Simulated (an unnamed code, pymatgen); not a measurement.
## Powder patterns of Zn5Pb with pymatgen

Wanted: positions, intensities and indices of the lines of Zn5Pb. The structure is made up (other elements in a known structure type) and was relaxed with DFT (PBEsol) in that symmetry; it need not be stable.

Library: pymatgen 2026.9.24; kinematic powder X-ray diffraction, neutral independent atoms without anomalous dispersion, Lorentz-polarisation factor of an unpolarised beam without monochromator. For the neutron runs: kinematic powder neutron diffraction, constant wavelength, bound coherent scattering lengths of natural elements, Lorentz factor 1/(sin² θ cos θ), nuclear scattering alone.

## Run 1: X-rays of λ = 1 Å

Contents of sample.cif:

```cif
data_sample
_cell_length_a 3.06260
_cell_length_b 3.06260
_cell_length_c 13.15336
_cell_angle_alpha 90.0000
_cell_angle_beta 90.0000
_cell_angle_gamma 120.0000
_space_group_name_H-M_alt 'P-6m2'
_space_group_IT_number 187
loop_
_space_group_symop_operation_xyz
  'x,y,z'
  '-x+y,-x,-z'
  '-y,x-y,z'
  'x,y,-z'
  '-x+y,-x,z'
  '-y,x-y,-z'
  '-y,-x,-z'
  'x,x-y,z'
  '-x+y,y,-z'
  '-y,-x,z'
  'x,x-y,-z'
  '-x+y,y,z'
loop_
_atom_site_label
_atom_site_type_symbol
_atom_site_fract_x
_atom_site_fract_y
_atom_site_fract_z
_atom_site_occupancy
  Pb1 Pb 0.000000 0.000000 0.000000 1
  Zn1 Zn 0.666667 0.333333 0.20492 1
  Zn2 Zn 0.000000 0.000000 0.35285 1
  Zn3 Zn 0.666667 0.333333 0.500000 1
```

run.py:

```python
from pymatgen.analysis.diffraction.xrd import XRDCalculator
from pymatgen.core import Structure

s = Structure.from_file("sample.cif")
print(s.composition.formula, "|", len(s), "sites | density %.3f g/cm^3" % s.density)
calc = XRDCalculator(wavelength=1, debye_waller_factors={"Pb": 0.45, "Zn": 0.58})
pat = calc.get_pattern(s, two_theta_range=(2, 50))
print("2theta      d       I   hkl x multiplicity")
for tt, d, i, hkls in zip(pat.x, pat.d_hkls, pat.y, pat.hkls):
    if i >= 1:
        print("%7.3f %7.4f %7.2f  " % (tt, d, i) + " ".join("(" + " ".join(map(str, h["hkl"])) + ")x%d" % h["multiplicity"] for h in hkls))
```

```console
$ python run.py
```

```text
Zn5 Pb1 | 6 sites | density 8.303 g/cm^3
2theta      d       I   hkl x multiplicity
  4.357 13.1534   29.50  (0 0 0 1)x2
  8.720  6.5767   13.25  (0 0 0 2)x2
 13.096  4.3845   10.55  (0 0 0 3)x2
 17.492  3.2883    9.93  (0 0 0 4)x2
 21.732  2.6523   34.38  (1 0 -1 0)x6
 21.913  2.6307   10.03  (0 0 0 5)x2
 22.175  2.6000   13.33  (1 0 -1 1)x12
 23.456  2.4598   23.17  (1 0 -1 2)x12
 25.456  2.2694  100.00  (1 0 -1 3)x12
 26.368  2.1922   11.74  (0 0 0 6)x2
 28.032  2.0645    4.88  (1 0 -1 4)x12
 31.055  1.8678   10.39  (1 0 -1 5)x12
 34.423  1.6897   15.41  (1 0 -1 6)x12
 35.409  1.6442    1.91  (0 0 0 8)x2
 38.065  1.5333    8.36  (1 0 -1 7)x12
 38.115  1.5313   21.93  (2 -1 -1 0)x6
 38.383  1.5210    1.33  (2 -1 -1 1)x12
 39.176  1.4914    2.07  (2 -1 -1 2)x12
 40.012  1.4615    1.60  (0 0 0 9)x2
 40.469  1.4457    3.30  (2 -1 -1 3)x12
 41.930  1.3974    8.25  (1 0 -1 8)x12
 42.223  1.3882    5.00  (2 -1 -1 4)x12
 44.300  1.3261    3.92  (2 0 -2 0)x6
 44.396  1.3234    7.20  (2 -1 -1 5)x12
 44.537  1.3195    1.87  (2 0 -2 1)x12
 44.684  1.3153    1.06  (0 0 0 10)x2
 45.240  1.3000    3.30  (2 0 -2 2)x12
 45.986  1.2800    5.49  (1 0 -1 9)x12
 46.395  1.2694   14.54  (2 0 -2 3)x12
 46.943  1.2554   11.02  (2 -1 -1 6)x12
 49.951  1.1842    2.30  (2 0 -2 5)x12
```

Time and hardware: 1.4 s on 4 threads of Arm Neoverse V1, on a shared host, peak memory 0.19 GiB.

31 lines are printed; the strongest is 103 at 25.46° (d = 2.269 Å).

## Run 2: neutrons of λ = 1.5402 Å

Contents of run.py:

```python
from pymatgen.analysis.diffraction.neutron import NDCalculator
from pymatgen.core import Structure

s = Structure.from_file("sample.cif")
print(s.composition.formula, "|", len(s), "sites | density %.3f g/cm^3" % s.density)
calc = NDCalculator(wavelength=1.5402)
pat = calc.get_pattern(s, two_theta_range=(10, 70))
from math import pi
print("  2theta        Q        d        I  hkl")
for tt, d, i, hkls in zip(pat.x, pat.d_hkls, pat.y, pat.hkls):
    if i >= 0.1:
        print(f"{tt:8.3f} {2 * pi / d:8.4f} {d:8.4f} {i:8.2f}  " + " ".join("(" + " ".join(map(str, h["hkl"])) + ")x%d" % h["multiplicity"] for h in hkls))
```

```console
$ python run.py
```

```text
Zn5 Pb1 | 6 sites | density 8.303 g/cm^3
  2theta        Q        d        I  hkl
  13.449   0.9554   6.5767     0.85  (0 0 0 2)x2
  20.232   1.4331   4.3845     2.25  (0 0 0 3)x2
  27.088   1.9107   3.2883     4.02  (0 0 0 4)x2
  33.758   2.3690   2.6523    27.85  (1 0 -1 0)x6
  34.044   2.3884   2.6307     6.33  (0 0 0 5)x2
  34.459   2.4166   2.6000     2.81  (1 0 -1 1)x12
  36.489   2.5544   2.4598    10.41  (1 0 -1 2)x12
  39.674   2.7687   2.2694   100.00  (1 0 -1 3)x12
  41.132   2.8661   2.1922    10.98  (0 0 0 6)x2
  43.805   3.0435   2.0645    10.67  (1 0 -1 4)x12
  48.389   3.3438   1.8791     4.23  (0 0 0 7)x2
  48.700   3.3640   1.8678     6.43  (1 0 -1 5)x12
  54.226   3.7184   1.6897    15.96  (1 0 -1 6)x12
  55.859   3.8215   1.6442     1.73  (0 0 0 8)x2
  60.300   4.0979   1.5333    13.09  (1 0 -1 7)x12
  60.385   4.1032   1.5313    39.94  (2 -1 -1 0)x6
  62.177   4.2129   1.4914     0.30  (2 -1 -1 2)x12
  63.597   4.2992   1.4615     1.99  (0 0 0 9)x2
  64.376   4.3462   1.4457     1.71  (2 -1 -1 3)x12
  66.882   4.4962   1.3974    11.26  (1 0 -1 8)x12
  67.389   4.5263   1.3882     5.02  (2 -1 -1 4)x12
```

It took 1.4 s on 4 threads of Arm Neoverse V1, on a shared host, peak memory 0.19 GiB.

21 lines are printed; the strongest is 103 at 39.67° (d = 2.269 Å).

**Reading.** The cell of run 1 is hexagonal, P-6m2. In the true structure no condition holds for general hkl: the lattice is primitive. The space group sets no further condition on zones or rows. Absences alone leave P3, P-3, P312, P321, P3m1, P31m, P-31m, P-3m1, P6, P-6, P6/m, P622, P6mm, P-6m2, P-62m and P6/mmm; intensities must choose among them. pymatgen writes hexagonal indices with four numbers and prints one member of each family of equal d, which need not be the member that the centring allows; its multiplicities count absent members too.

[Logs are printed without paths, hosts, clocks, repeated set-up lines and the standing remarks that a program may print on its own settings, such as how far it seeks lower states.]

[A formula made up here can match a known compound.]
